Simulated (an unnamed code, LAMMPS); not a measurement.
# Glassy Ca3Al2Si3O12 (120 atoms): from LDA to hybrid functionals, part 2 of 4

What does exact exchange change in glassy Ca3Al2Si3O12 (120 atoms)?

unnamed code; Kohn-Sham DFT, PBE, PAW (set soft_2), plane waves.

The cell: 12 Al, 18 Ca, 72 O and 18 Si. The quench rate of 10 K/ps is many orders above laboratory rates. The starting topology of bonds comes from the classical model. Sampling is at Γ alone, for a cell whose shortest periodic width is 11 Å.

So far. Step 3 (Plane-wave single point): The r.m.s. force component of 1.3 eV/Å and the pressure of 5.9 GPa set the scale for the differences below.

### Step 4. Functional HSE06

HSE06 mixes in a quarter of exact exchange at short range, which counters self-interaction, at a higher cost.

This step: Kohn-Sham DFT, HSE06, PAW (set soft_2), plane waves (unnamed code).

Input file input.yaml:

```yaml
crystal:
  lattice:
    - [11.47061, 0.0, 0.0]
    - [0.0, 11.47061, 0.0]
    - [0.0, 0.0, 11.47061]
  atoms:
    [... the 120 atom lines of step 3 ...]
kpoints:
  mp_grid: { grid: [1, 1, 1] }
hamiltonian:
  xc: hse06
scf:
  occupations: { method: fixed }
output:
  forces: true
  stress: true
  populations: true
  dos:
    method: { smearing: { sigma: 0.08 } }
    de: 0.1
    projected: { site_lists: { Al: [Al], Ca: [Ca], O: [O], Si: [Si] } }
  eigenvalues: true
```

The run is started by

```bash
> dft run input.yaml --threads 6 --pin off --max-ram 102400MiB --backend cuda --events-out ev --progress --plain --runs-dir out
```

The log of the run:

```text
Warning: output.stress: scf.convergence.dr2_threshold = 1e-7 eV (the SCF's general default) is looser than the 1.6e-9 eV advised for a printed stress (1e-10 eV for each atom of the cell: 120, of which 16 are counted). What an SCF threshold leaves in a stress goes as its square root, and in the free energy as the threshold itself, and one threshold admits the most on a small cell: [...]
Warning: output.stress: scf.exx.energy_threshold = 1e-6 eV is looser than the 1.6e-7 eV advised for a stress under a hybrid functional (1e-8 eV for each atom of the cell: 120, of which 16 are counted). Every SCF of the exchange loop can meet its threshold on dr2 while the loop round them stops early: [...]
exact exchange: scf.exx.singularity resolves to wigner_seitz, which cuts the screened interaction at the faces of the exchange supercell's Wigner-Seitz cell, so that each pair interacts once, at the shortest of its separations (the periodic images that this leaves out come, [...]
[...]
davidson cushion auto → on  (no smearing: the cushion is to keep the highest requested band from converging to the state above it; pin scf.eigensolver.cushion to override)
[...]
GPU FFT provider: cuFFT
GPU libraries: cuBLAS 13.8.2, cuFFT 12.4.0, cuSOLVER 12.3.4
Crystal: 120 atoms, lattice volume = 1509.244 Å³
Basis set: ecut = 420 eV, 29423 PW (Γ), exchange–correlation on 160×160×160 points (8 copies of the dense FFT grid, shifted against one another)
Bands: 480, of which v1, the nominal top of the filled ones, is band 360 counted from 1 (359 counted from 0)
Symmetry: 1 space group operations
[...]
k-points: 1
[...]
GPU buffer pool allocated for 512000 grid points (all kernels)
[...]
SCF iter   1: F=—  HF=-91610.797057 eV  |F-HF|=—  |Δ(HF+E_count)|=         —  Δρ=2.07e-3  dr2=6.93e-2  ethr=1.77e-3  ⟨swp⟩=11.0  Hψ=3607  notcnv=0  reapply=1
[...]
SCF iter   4: F=-91610.815697 eV  HF=-91610.815532 eV  |F-HF|=1.65e-4  |Δ(HF+E_count)|=   3.33e-3  Δρ=2.72e-4  dr2=7.39e-4  ethr=3.80e-7  ⟨swp⟩=4.0  Hψ=1379  notcnv=0
SCF 1 stopped early in 4 iterations: F = -91610.815697 eV  dr2 = 7.39e-4
[...]
GPU FFT provider: cuFFT
GPU libraries: cuBLAS 13.8.2, cuFFT 12.4.0, cuSOLVER 12.3.4
[...]
GPU buffer pool allocated for 512000 grid points (all kernels)
[...]
Exchange kernel: α = 0.2500, screened, ω = 0.2079 Å⁻¹, Wigner–Seitz truncation, v(0) = 964.0334 eV·Å³, q-mesh 1×1×1, nearest image of the exchange supercell L = 11.47 Å, pair-density grid 60×60×60, without the augmentation charges, whose exchange is taken in its separable form (sized by the pseudopotential files, [...]
Frozen-core exchange: fock
SCF iter   1: F=—  HF=-91632.318088 eV  |F-HF|=—  |Δ(HF+E_count)|=         —  Δρ=7.52e-3  dr2=1.04e0  ethr=1.03e-6  ⟨swp⟩=11.0  Hψ=3475  notcnv=0  reapply=1
[...]
iter 7 solved again at ethr=1.17e-8 eV; its pass at ethr=2.91e-7 eV (dr2=8.44e-5 eV) is discarded
SCF iter   7: F=-91632.186357 eV  HF=-91632.186421 eV  |F-HF|=6.38e-5  |Δ(HF+E_count)|=   1.20e-3  Δρ=8.14e-5  dr2=1.07e-4  ethr=1.17e-8  ⟨swp⟩=3.0  Hψ=2479  notcnv=0
SCF 2 stopped early in 7 iterations: F = -91632.186357 eV  dr2 = 1.07e-4
  Residual-converged pass: ⟨swp⟩=4.0  Hψ=1374  notcnv=0  max |occ|·‖R‖ = 5.3e-6 eV (tolerance 6.7e-6 eV)  dr2=1.07e-4  dr2_onsite=7.68e-6  max |Δocc| = 0.0e0
[...]
hybrid outer 1: dexx = +2.794e-1 eV, tail = 4.79e-4 eV
GPU FFT provider: cuFFT
GPU libraries: cuBLAS 13.8.2, cuFFT 12.4.0, cuSOLVER 12.3.4
GPU buffer pool allocated for 512000 grid points (all kernels)
[...]
Frozen-core exchange: fock
SCF iter   1: F=—  HF=-91632.182267 eV  |F-HF|=—  |Δ(HF+E_count)|=         —  Δρ=8.84e-5  dr2=1.03e-4  ethr=3.33e-7  ⟨swp⟩=7.0  Hψ=1264  notcnv=0
[...]
SCF iter   5: F=—  HF=-91632.182248 eV  |F-HF|=—  |Δ(HF+E_count)|=   9.61e-8  Δρ=2.07e-6  dr2=4.28e-8  ethr=6.31e-12  ⟨swp⟩=13.0  Hψ=1981  notcnv=0  reapply=1
SCF iter   6: F=-91632.182248 eV  HF=-91632.182248 eV  |F-HF|=4.22e-10  |Δ(HF+E_count)|=   3.57e-9  Δρ=3.83e-7  dr2=1.60e-9  ethr=9.92e-12 (applied; sched 5.84e-12)  ⟨swp⟩=3.0  Hψ=1185  notcnv=0
SCF 3 converged in 6 iterations: F = -91632.182248 eV  dr2 = 1.60e-9
[...]
hybrid outer 2: dexx = +5.934e-6 eV, tail = 4.57e-8 eV, Δε = 7.15e-3 eV (about 8.86e-5 eV left of the loop's levels), ΔF = 1.21e-2 eV/Å (tail 7.62e-4)
hybrid SCF converged: 2 outer / 13 inner (+4 warm-up), last move |dexx| = 5.93e-6 eV, tail = 4.57e-8 eV
Stability not checked: this state was not tested for a lower state beside it, because the functional holds exact exchange (a hybrid, or Hartree-Fock), whose exchange loop this test does not read (fock_operator; see scf.lower_state_search)
Free energy (F): -91632.182249 eV
Frozen-core exchange: fock
[...]
Internal energy: -91632.182249 eV  (E = F + TS)
E sigma→0 (E₀):  -91632.182249 eV
Fermi energy:    4.765405 eV
[...]
Σ components = -91632.182249   (vs F -91632.182249, Δ=1.46e-11)
--- Forces (eV/Å), atoms counted from 1 ---
  atom   1  Al    -0.15383041    -1.64589601    -0.68795172
  atom   2  Al    -1.08853948     0.43481524     0.53602372
  atom   3  Al    -0.72709175    -0.78768032     2.19975009
  atom   4  Al     0.22646583     0.18454671    -0.10913495
[...]
atom 120  Si    -0.13387004     2.29697246     1.34158264
  max |Σ_I F_I| component: 9.53e-5 eV/Å
--- Stress (GPa, compression-positive) ---
        2.217754       0.633788       1.948521
        0.633788      -0.274949       1.766641
        1.948518       1.766643       2.632255
  P = ⅓ Tr σ = 1.5250 GPa (15.250 kbar)
--- Band table (eV) ---
[...]
--- Löwdin populations: 120 sites ---
  site symbol       q [e]
     0     Al      1.6693
     1     Al      1.7663
     2     Al      1.6368
[...]
119     Si      2.2467
  spilling = 0.012895 (of n_electrons = 720.000000)
```

Run time: 47 s. Hardware: 1 × NVIDIA H100 80GB HBM3 with 6 threads of AMD EPYC 7R13 (Zen 3), shared host; peak memory 4.8 GiB; 3.4 min of CPU time.

That memory is the host's; the program planned up to 5.3 GiB on the GPU.

The program notes that the exchange threshold is loose for the stress and the SCF threshold is loose for the stress.

Forces differ from the reference by 173 meV/Å r.m.s., 14 % of their size; the pressure by -4.4 GPa and the gap by +1.6 eV.

Numbers from this run:

```
free energy                                      : -91632.1822 eV
free energy per atom                             : -763.6015 eV/atom
SCF cycles                                       : 17
pressure                                         : 1.525 GPa
r.m.s. force component                           : 1.194 eV/Å
longest force                                    : 5.356 eV/Å
Fermi energy                                     : 4.765 eV
gap (highest filled to lowest empty level) : 5.051 eV
spilling of the projection                       : 0.0129
```

Length of the force by element and coordination:

```
element  coordination  atoms  mean length of the force (eV/Å)  spread  least   most
     Al           all     12                             1.42   0.549  0.312   2.45
     Al             4      8                             1.40   0.571  0.312   2.45
     Al             5      2                             1.89  0.0956   1.79   1.98
     Al             6      2                             1.01   0.329  0.678   1.34
     Ca           all     18                             1.05   0.528  0.295   2.35
     Ca             5      2                            0.853  0.0961  0.757  0.949
     Ca             6      8                             1.09   0.562  0.446   2.35
     Ca             7      3                            0.855   0.533  0.295   1.57
     Ca             8      1                            0.435       0  0.435  0.435
     Ca             9      3                             1.12   0.117   1.01   1.28
     Ca            10      1                             2.05       0   2.05   2.05
      O           all     72                             1.84   0.894  0.451   5.17
      O             2      8                             2.18   0.958   1.22   3.92
      O             3     26                             2.07   0.967  0.760   5.17
      O             4     34                             1.65   0.758  0.590   3.95
      O             5      4                             1.34   0.667  0.451   2.00
     Si           all     18                             2.75    1.12   1.01   5.36
```

Löwdin charges by element and coordination (they lack the spilled electrons, 0.077 e an atom on average):

```
element  coordination  atoms  mean charge (e)  spread  least    most
     Al           all     12             1.30  0.0513   1.22    1.39
     Al             4      8             1.31  0.0519   1.23    1.39
     Al             5      2             1.30  0.0306   1.27    1.33
     Al             6      2             1.25  0.0293   1.22    1.28
     Ca           all     18             1.78   0.022   1.73    1.82
     Ca             5      2             1.78  0.0044   1.77    1.78
     Ca             6      8             1.77  0.0215   1.73    1.80
     Ca             7      3             1.77  0.0075   1.77    1.78
     Ca             8      1             1.81       0   1.81    1.81
     Ca             9      3             1.79  0.0216   1.78    1.82
     Ca            10      1             1.81       0   1.81    1.81
      O           all     72           -0.964  0.0987  -1.36  -0.822
      O             2      8           -0.884  0.0779  -1.02  -0.829
      O             3     26           -0.931  0.0672  -1.08  -0.822
      O             4     34           -0.993  0.0835  -1.18  -0.844
      O             5      4            -1.09   0.182  -1.36  -0.875
     Si           all     18             1.73  0.0427   1.63    1.81
```

States in the cell by windows of 1 eV, zero at the Fermi level; the larger projections on atomic orbitals stand beside the total:

```
from (eV)  to (eV)  total   O p   O s
      -18      -17   16.8   0.2  13.3
      -17      -16    3.9   0.0   3.3
      -16      -11    0.0   0.0   0.0
      -11      -10    2.0   1.4   0.1
      -10       -9    6.1   4.2   0.3
       -9       -8   11.8   8.3   0.6
       -8       -7   18.3  13.4   0.8
       -7       -6   27.3  21.0   0.7
       -6       -5   40.4  32.1   1.3
       -5       -4   61.0  51.2   1.8
       -4       -3   69.7  62.8   1.1
       -3       -2   83.9  78.3   0.6
       -2       -1   75.8  72.1   0.3
       -1        0   32.9  31.4   0.1
        0        1    2.9   2.7   0.0
        1        4    0.0   0.0   0.0
        4        5    0.1   0.0   0.0
```

The curve was stored every 0.10 eV, coarse against its broadening of 0.08 eV, so these counts are rough.

With fixed occupations the program's Fermi level is the highest filled level; weight inside the gap is the broadening of levels at its edges.

Between -26 and -18 eV lie 231 more states.

The stored curve holds about 684 of the 720 electrons; the rest, give or take the few that broadening carries across the Fermi level, lie in deeper levels below its range.

The levels nearest the highest filled one (over half full), pooled over k-points and spins:

```
level less the highest filled one (eV)  occupation
                                -0.430           2
                                -0.303           2
                                -0.227           2
                               -0.0872           2
                               -0.0424           2
                                     0           2
                                  5.05           0
                                  5.87           0
                                  5.93           0
                                  6.18           0
                                  6.20           0
                                  6.24           0
```

### Step 5. Functional r2SCAN (500 eV)

The meta-GGA r2SCAN uses the kinetic energy density as well as the density and its gradient. Besides, the cutoff goes from 420 to 500 eV.

This step: Kohn-Sham DFT, r2SCAN, PAW (set soft_2), plane waves (unnamed code).

Edit input.yaml of step 4 so:

```diff
@@ -10,3 +10,3 @@
 hamiltonian:
-  xc: hse06
+  xc: r2scan
 scf:
```

The log of the run:

```text
[...]
GPU FFT provider: cuFFT
GPU libraries: cuBLAS 13.8.2, cuFFT 12.4.0, cuSOLVER 12.3.4
Crystal: 120 atoms, lattice volume = 1509.244 Å³
Basis set: ecut = 500 eV, 38401 PW (Γ), exchange–correlation on 360×360×360 points (64 copies of the dense FFT grid, shifted against one another)
Bands: 480, of which v1, the nominal top of the filled ones, is band 360 counted from 1 (359 counted from 0)
Symmetry: 1 space group operations
[...]
k-points: 1
[...]
GPU buffer pool allocated for 729000 grid points (all kernels)
GPU transforms: local potential: pruned to the plane-wave sphere, on 81×81×81; band sums: pruned to the plane-wave sphere, on 90×90×90
[...]
SCF iter   1: F=—  HF=-91893.074224 eV  |F-HF|=—  |Δ(HF+E_count)|=         —  Δρ=8.58e-3  dr2=1.23e0  dr2_τ=8.17e0  ethr=1.77e-3  ⟨swp⟩=6.0  Hψ=1749  notcnv=0  defer=113
[...]
SCF iter   9: F=—  HF=-91896.853752 eV  |F-HF|=—  |Δ(HF+E_count)|=   1.23e-7  Δρ=2.95e-6  dr2=1.32e-7  dr2_τ=1.40e-8  ethr=2.39e-10  ⟨swp⟩=2.0  Hψ=632  notcnv=0  defer=116
SCF iter  10: F=-91896.853752 eV  HF=-91896.853752 eV  |F-HF|=1.59e-8  |Δ(HF+E_count)|=   3.18e-8  Δρ=1.91e-6  dr2=4.17e-8  dr2_τ=6.82e-9  ethr=1.39e-11  ⟨swp⟩=19.0  Hψ=3385  notcnv=0
SCF 1 converged in 10 iterations: F = -91896.853752 eV  dr2 = 4.17e-8
[...]
SCF converged after 10 iterations
Free energy (F): -91896.853752 eV
[...]
Internal energy: -91896.853752 eV  (E = F + TS)
E sigma→0 (E₀):  -91896.853752 eV
Fermi energy:    5.556047 eV
[...]
Σ components = -91896.853752   (vs F -91896.853752, Δ=0.00e0)
--- Forces (eV/Å), atoms counted from 1 ---
  atom   1  Al    -0.20828733    -1.64694294    -0.66350486
  atom   2  Al    -1.07361922     0.39635463     0.56731452
  atom   3  Al    -0.82832281    -0.79280667     2.14676921
  atom   4  Al     0.26779891     0.17188190    -0.07453659
[...]
atom 120  Si    -0.20079447     2.29947123     1.29411552
  max |Σ_I F_I| component: 3.90e-4 eV/Å
--- Stress (GPa, compression-positive) ---
        2.165510       0.614768       1.915271
        0.614768      -0.379463       1.827643
        1.915260       1.827656       2.465342
  P = ⅓ Tr σ = 1.4171 GPa (14.171 kbar)
--- Band table (eV) ---
[...]
--- Löwdin populations: 120 sites ---
  site symbol       q [e]
     0     Al      1.6672
     1     Al      1.7684
     2     Al      1.6375
[...]
119     Si      2.2399
  spilling = 0.013213 (of n_electrons = 720.000000)
```

Run time: 4.7 s. Hardware: 1 × NVIDIA H100 80GB HBM3 with 6 threads; peak memory 1.5 GiB; 8 s of CPU time.

That memory is the host's; the program planned up to 5.5 GiB on the GPU.

Forces differ from the reference by 140 meV/Å r.m.s., 11 % of their size; the pressure by -4.5 GPa and the gap by +0.54 eV.

### Step 6. Functional LDA

LDA has no gradient correction and tends to overbind.

This step: Kohn-Sham DFT, LDA, PAW (set soft_2), plane waves (unnamed code).

Edit input.yaml of step 5 so:

```diff
@@ -10,3 +10,3 @@
 hamiltonian:
-  xc: r2scan
+  xc: lda
 scf:
```

The log of the run:

```text
[...]
GPU FFT provider: cuFFT
GPU libraries: cuBLAS 13.8.2, cuFFT 12.4.0, cuSOLVER 12.3.4
Crystal: 120 atoms, lattice volume = 1509.244 Å³
Basis set: ecut = 420 eV, 29423 PW (Γ)
Bands: 480, of which v1, the nominal top of the filled ones, is band 360 counted from 1 (359 counted from 0)
Symmetry: 1 space group operations
[...]
k-points: 1
[...]
GPU buffer pool allocated for 512000 grid points (all kernels)
[...]
SCF iter   1: F=—  HF=-89165.381058 eV  |F-HF|=—  |Δ(HF+E_count)|=         —  Δρ=1.47e-2  dr2=3.03e0  ethr=1.77e-3  ⟨swp⟩=7.0  Hψ=2024  notcnv=0  defer=117
[...]
SCF iter   9: F=—  HF=-89164.536218 eV  |F-HF|=—  |Δ(HF+E_count)|=   4.55e-7  Δρ=4.61e-6  dr2=3.02e-7  ethr=6.30e-10  ⟨swp⟩=2.0  Hψ=602  notcnv=0  defer=115
SCF iter  10: F=-89164.536218 eV  HF=-89164.536218 eV  |F-HF|=1.78e-8  |Δ(HF+E_count)|=   7.54e-8  Δρ=2.10e-6  dr2=6.46e-8  ethr=1.39e-11  ⟨swp⟩=18.0  Hψ=3290  notcnv=0
SCF 1 converged in 10 iterations: F = -89164.536218 eV  dr2 = 6.46e-8
[...]
SCF converged after 10 iterations
Free energy (F): -89164.536218 eV
[...]
Internal energy: -89164.536218 eV  (E = F + TS)
E sigma→0 (E₀):  -89164.536218 eV
Fermi energy:    5.510646 eV
[...]
Σ components = -89164.536218   (vs F -89164.536218, Δ=0.00e0)
--- Forces (eV/Å), atoms counted from 1 ---
  atom   1  Al    -0.25294916    -1.56097659    -0.62587880
  atom   2  Al    -1.02576016     0.37440304     0.49881404
  atom   3  Al    -0.74635918    -0.78845283     2.05270330
  atom   4  Al     0.27744563     0.17121097    -0.05801728
[...]
atom 120  Si    -0.16171576     2.20524230     1.24981410
  max |Σ_I F_I| component: 1.25e-4 eV/Å
--- Stress (GPa, compression-positive) ---
       -1.626385       0.617939       1.834789
        0.617939      -3.980935       1.640737
        1.834789       1.640738      -1.317525
  P = ⅓ Tr σ = -2.3083 GPa (-23.083 kbar)
--- Band table (eV) ---
[...]
--- Löwdin populations: 120 sites ---
  site symbol       q [e]
     0     Al      1.7720
     1     Al      1.8700
     2     Al      1.7424
[...]
119     Si      2.3496
  spilling = 0.014069 (of n_electrons = 720.000000)
```

Run time: 3 s. Hardware: 1 × NVIDIA H100 80GB HBM3 with 6 threads; peak memory 1.2 GiB; 5.1 s of CPU time.

That memory is the host's; the program planned up to 4.7 GiB on the GPU.

Forces differ from the reference by 139 meV/Å r.m.s., 11 % of their size; the pressure by -8.2 GPa and the gap by -0.18 eV.

(Continued in part 3 of 4.)

[Logs are printed without paths, hosts, clocks, repeated set-up lines and the standing remarks that a program may print on its own settings, such as how far it seeks lower states.]

[Hosts, paths, dates, database ids (printed as entryN), source tags and the programs' standing remarks are cut or masked in the printed files.]
